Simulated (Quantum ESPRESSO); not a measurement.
# Carriers in Zn4Se3S (ordered alloy, x = 0.75, cubic ordering, run in its primitive cell, cell built by hand), part 4 of 7

How do electrons and holes move in Zn4Se3S (ordered alloy, x = 0.75, cubic ordering, run in its primitive cell, cell built by hand)? Find the band edges, their curvature and the transport coefficients against doping.

Quantum ESPRESSO 7.5; DFT PBEsol, scalar-relativistic, plane waves, GBRV ultrasoft pseudopotentials.

So far, gap on the ground-state mesh (eV): step 2 (a first look on a coarse mesh) 1.35; step 3 (relaxing cell and atoms, occupations fixed, SCF threshold …) 1.40. The relaxed cell has a = 5.558 Å (conventional setting).

The structure was built from a prototype and need not be the compound's stable phase.

### 5. Bands over the whole zone

A mesh of 10×10×10 points at fixed density shows where the extrema lie and feeds the interpolation.

File nscf.in:

```
 &control
  verbosity = 'high'
    calculation='nscf',
    prefix='x',
    outdir='./tmp',
    pseudo_dir='./pseudo',
 /
 &system
  nbnd = 66
    ibrav=0,
    nat=8,
    ntyp=3,
    ecutwfc=45.0,
    ecutrho=270.0,
    occupations='fixed',
 /
 &electrons
  diago_full_acc = .true.
  diago_thr_init = 1.0d-9
    conv_thr=1.0d-12,
    mixing_beta=0.7,
    electron_maxstep=100,
 /
ATOMIC_SPECIES
 Se     78.9710  Se.upf
 S      32.0600  S.upf
 Zn     65.3800  Zn.upf
CELL_PARAMETERS angstrom
     5.558267475    0.000000000    0.000000000
     0.000000000    5.558267475    0.000000000
     0.000000000    0.000000000    5.558267475
ATOMIC_POSITIONS crystal
 Se     0.000000000   0.000000000   0.500000000
 Se     0.000000000   0.500000000   0.000000000
 Se     0.500000000   0.000000000   0.000000000
 S      0.500000000   0.500000000   0.500000000
 Zn     0.256778523   0.256778523   0.743221477
 Zn     0.256778523   0.743221477   0.256778523
 Zn     0.743221477   0.256778523   0.256778523
 Zn     0.743221477   0.743221477   0.743221477
K_POINTS automatic
 10 10 10 0 0 0
```

Command:

```bash
$ OMP_NUM_THREADS=1 mpirun -n 4 pw.x -nk 4 -in nscf.in > nscf.out
```

Log:

```text
[banner, memory and clock lines left out]
Program PWSCF v.7.5

     Atomic positions and unit cell read from directory:
     ./tmp/x.save/

     Message from routine setup:
     using ibrav=0 with symmetry is DISCOURAGED, use correct ibrav instead

     G-vector sticks info

     bravais-lattice index     =            0
     lattice parameter (alat)  =      10.5036  a.u.
     unit-cell volume          =    1158.8172 (a.u.)^3
     number of atoms/cell      =            8
     number of atomic types    =            3
     number of electrons       =       104.00
     number of Kohn-Sham states=           66
     kinetic-energy cutoff     =      45.0000  Ry
     charge density cutoff     =     270.0000  Ry
     Exchange-correlation= SLA  PW   PSX  PSC
                           (   1   4  10   8   0   0   0)

     celldm(1)=  10.503603  celldm(2)=   0.000000  celldm(3)=   0.000000
     celldm(4)=   0.000000  celldm(5)=   0.000000  celldm(6)=   0.000000

     crystal axes: (cart. coord. in units of alat)
               a(1) = (   1.000000   0.000000   0.000000 )
               a(2) = (   0.000000   1.000000   0.000000 )
               a(3) = (   0.000000   0.000000   1.000000 )

     reciprocal axes: (cart. coord. in units 2 pi/alat)
               b(1) = (  1.000000  0.000000  0.000000 )
               b(2) = (  0.000000  1.000000  0.000000 )
               b(3) = (  0.000000  0.000000  1.000000 )

     PseudoPot. # 1 for Se read from file:
     ./pseudo/Se.upf
     Pseudo is Ultrasoft + core correction, Zval =  6.0
     Using radial grid of  877 points,  6 beta functions with:
                l(1) =   0
                l(2) =   0
                l(3) =   1
                l(4) =   1
                l(5) =   2
                l(6) =   2
     Q(r) pseudized with  8 coefficients,  rinner =    1.300   1.300   1.300
                                                       1.300   1.300

     PseudoPot. # 2 for S  read from file:
     ./pseudo/S.upf
     Pseudo is Ultrasoft + core correction, Zval =  6.0
     Using radial grid of  907 points,  6 beta functions with:
                l(1) =   0
                l(2) =   0
                l(3) =   1
                l(4) =   1
                l(5) =   2
                l(6) =   2
     Q(r) pseudized with  8 coefficients,  rinner =    1.300   1.300   1.300
                                                       1.300   1.300

     PseudoPot. # 3 for Zn read from file:
     ./pseudo/Zn.upf
     Pseudo is Ultrasoft, Zval = 20.0
     Using radial grid of  943 points,  6 beta functions with:
                l(1) =   0
                l(2) =   0
                l(3) =   1
                l(4) =   1
                l(5) =   2
                l(6) =   2
     Q(r) pseudized with  8 coefficients,  rinner =    1.100   1.100   1.100
                                                       1.100   1.100

     atomic species   valence    mass     pseudopotential
     Se                6.00    78.97100     Se( 1.00)
     S                 6.00    32.06000     S ( 1.00)
     Zn               20.00    65.38000     Zn( 1.00)

     24 Sym. Ops. (no inversion) found

   Cartesian axes

     site n.     atom                  positions (alat units)
         1        Se     tau(   1) = (   0.0000000   0.0000000   0.5000000  )
         2        Se     tau(   2) = (   0.0000000   0.5000000   0.0000000  )
         3        Se     tau(   3) = (   0.5000000   0.0000000   0.0000000  )
         4        S      tau(   4) = (   0.5000000   0.5000000   0.5000000  )
         5        Zn     tau(   5) = (   0.2567785   0.2567785   0.7432215  )
         6        Zn     tau(   6) = (   0.2567785   0.7432215   0.2567785  )
         7        Zn     tau(   7) = (   0.7432215   0.2567785   0.2567785  )
         8        Zn     tau(   8) = (   0.7432215   0.7432215   0.7432215  )

   Crystallographic axes

     site n.     atom                  positions (cryst. coord.)
         1        Se     tau(   1) = (  0.0000000  0.0000000  0.5000000  )
         2        Se     tau(   2) = (  0.0000000  0.5000000  0.0000000  )
         3        Se     tau(   3) = (  0.5000000  0.0000000  0.0000000  )
         4        S      tau(   4) = (  0.5000000  0.5000000  0.5000000  )
         5        Zn     tau(   5) = (  0.2567785  0.2567785  0.7432215  )
         6        Zn     tau(   6) = (  0.2567785  0.7432215  0.2567785  )
         7        Zn     tau(   7) = (  0.7432215  0.2567785  0.2567785  )
         8        Zn     tau(   8) = (  0.7432215  0.7432215  0.7432215  )

     number of k points=    56
                       cart. coord. in units 2pi/alat
        k(    1) = (   0.0000000   0.0000000   0.0000000), wk =   0.0020000
        k(    2) = (   0.0000000   0.0000000   0.1000000), wk =   0.0120000
        k(    3) = (   0.0000000   0.0000000   0.2000000), wk =   0.0120000
        k(    4) = (   0.0000000   0.0000000   0.3000000), wk =   0.0120000
        k(    5) = (   0.0000000   0.0000000   0.4000000), wk =   0.0120000
        k(    6) = (   0.0000000   0.0000000  -0.5000000), wk =   0.0060000
        [...]

                       cryst. coord.
        k(    1) = (   0.0000000   0.0000000   0.0000000), wk =   0.0020000
        k(    2) = (   0.0000000   0.0000000   0.1000000), wk =   0.0120000
        k(    3) = (   0.0000000   0.0000000   0.2000000), wk =   0.0120000
        k(    4) = (   0.0000000   0.0000000   0.3000000), wk =   0.0120000
        k(    5) = (   0.0000000   0.0000000   0.4000000), wk =   0.0120000
        k(    6) = (   0.0000000   0.0000000  -0.5000000), wk =   0.0060000
        [...]

     Dense  grid:    86791 G-vectors     FFT dimensions: (  60,  60,  60)

     Smooth grid:    47257 G-vectors     FFT dimensions: (  45,  45,  45)

     Dynamical RAM for                 wfc:       5.95 MB

     Dynamical RAM for     wfc (w. buffer):       5.95 MB

     Dynamical RAM for           str. fact:       3.97 MB

     Dynamical RAM for           local pot:       0.00 MB

     Dynamical RAM for          nlocal pot:      12.98 MB

     Dynamical RAM for                qrad:       3.96 MB

     Dynamical RAM for          rho,v,vnew:       8.92 MB

     Dynamical RAM for           G-vectors:       5.33 MB

     Dynamical RAM for          h,s,v(r/c):       0.80 MB

     Dynamical RAM for          <psi|beta>:       0.15 MB

     Dynamical RAM for                 psi:      11.90 MB

     Dynamical RAM for                hpsi:      11.90 MB

     Dynamical RAM for                spsi:      11.90 MB

     Dynamical RAM for      wfcinit/wfcrot:      12.00 MB

     Dynamical RAM for           addusdens:      63.90 MB

     The potential is recalculated from file :
     ./tmp/x.save/charge-density

     Starting wfcs are   68 randomized atomic wfcs

     Band Structure Calculation
     Davidson diagonalization with overlap

     Computing kpt #:     1  of    14 on this pool

     Computing kpt #:     2  of    14 on this pool

     Computing kpt #:     3  of    14 on this pool

     Computing kpt #:     4  of    14 on this pool

     Computing kpt #:     5  of    14 on this pool

     Computing kpt #:     6  of    14 on this pool

     Computing kpt #:     7  of    14 on this pool

     Computing kpt #:     8  of    14 on this pool

     Computing kpt #:     9  of    14 on this pool

     Computing kpt #:    10  of    14 on this pool

     Computing kpt #:    11  of    14 on this pool

     Computing kpt #:    12  of    14 on this pool

     Computing kpt #:    13  of    14 on this pool

     Computing kpt #:    14  of    14 on this pool

     ethr =  1.00E-09,  avg # of iterations = 51.6

     End of band structure calculation

          k = 0.0000 0.0000 0.0000 (  5887 PWs)   bands (ev):

  -118.2480-118.2480-118.2480-118.2480 -72.5803 -72.5803 -72.5801 -72.5801
   -72.5801 -72.5800 -72.5800 -72.5800 -72.5685 -72.5684 -72.5684 -72.5684
    -6.7644  -5.6266  -5.5703  -5.5703   0.0090   0.0090   0.0090   0.0635
     0.0635   0.0635   0.3261   0.3261   0.3261   0.3423   0.3423   0.3423
     0.4658   0.4658   0.5248   0.5248   0.5248   0.6454   0.6454   0.6874
     1.7958   1.7958   1.7958   4.2150   4.2150   4.2150   4.4562   4.4562
     4.4562   6.6719   6.6719   6.6719   8.0714   9.4100   9.4100   9.7893
    10.1530  10.1530  10.1530  12.5233  12.5233  12.5233  16.8890  17.1534
    17.1534  17.1534

          k = 0.0000 0.0000 0.1000 (  5891 PWs)   bands (ev):

  -118.2480-118.2480-118.2480-118.2480 -72.5803 -72.5803 -72.5801 -72.5801
   -72.5801 -72.5800 -72.5800 -72.5800 -72.5685 -72.5684 -72.5684 -72.5684
    -6.7402  -5.6428  -5.5883  -5.5697   0.0068   0.0182   0.0182   0.0606
     0.0711   0.0711   0.3187   0.3207   0.3207   0.3364   0.3411   0.3411
     0.4634   0.4672   0.5214   0.5214   0.5234   0.6122   0.6620   0.6926
     1.7985   1.7985   1.9197   4.1647   4.1971   4.1971   4.3913   4.4581
     4.4581   6.3326   6.5922   6.5922   8.4290   9.4868   9.5808   9.9083
    10.2091  10.3032  10.3032  12.3686  12.6415  12.6415  16.8377  16.8903
    16.8903  17.1241

          k = 0.0000 0.0000 0.2000 (  5899 PWs)   bands (ev):

  -118.2480-118.2480-118.2480-118.2480 -72.5803 -72.5803 -72.5802 -72.5801
   -72.5801 -72.5800 -72.5800 -72.5800 -72.5686 -72.5684 -72.5684 -72.5684
    -6.6689  -5.7273  -5.6010  -5.5681   0.0007   0.0421   0.0421   0.0523
[...]
16.2593  16.6171

          k = 0.0000 0.0000 0.3000 (  5902 PWs)   bands (ev):

  -118.2480-118.2480-118.2480-118.2480 -72.5803 -72.5802 -72.5802 -72.5801
[...]
10.9707  11.3276  11.3276  11.5260  13.4772  13.4772  15.1385  15.4696
    15.4696  15.5174

     [... levels at further points cut ...]
          k =-0.5000-0.5000-0.5000 (  5904 PWs)   bands (ev):

  -118.2480-118.2480-118.2480-118.2480 -72.5803 -72.5803 -72.5803 -72.5800
   -72.5800 -72.5800 -72.5800 -72.5800 -72.5686 -72.5684 -72.5684 -72.5684
    -5.9254  -5.8741  -5.8741  -5.8741   0.1044   0.1044   0.1044   0.1538
     0.1538   0.1538   0.1711   0.1711   0.4870   0.4870   0.4870   0.4888
     0.4888   0.4897   0.4897   0.4897   0.6304   0.6304   0.6304   0.6737
     1.1264   1.1264   1.1264   1.3922   5.4377   5.4377   5.4377   5.8703
     5.8703   5.8703   5.9891   5.9891   9.1260   9.3667   9.3667   9.3667
    12.8371  12.8371  13.1188  13.1188  13.1188  13.1933  13.1933  13.1933
    15.0096  15.0096

     highest occupied, lowest unoccupied level (ev):     6.6719    8.0714

     XML data file, pseudopotentials, collected wavefunctions
```

Wall time 2.5 min (4 MPI ranks of Arm Neoverse V1, shared host); peak memory 0.13 GiB; 10 min of CPU time.

Numbers from this step:

```
gap on the band mesh : 1.399 eV
```

[end of part 4 of 7]

[Launcher and loader lines and one remark on files are left out of these logs.]

[Logs are printed without paths, hosts, clocks, repeated set-up lines and the standing remarks that a program may print on its own settings, such as how far it seeks lower states.]

[Hosts, paths, dates, database ids (printed as entryN), source tags and the programs' standing remarks are cut or masked in the printed files.]
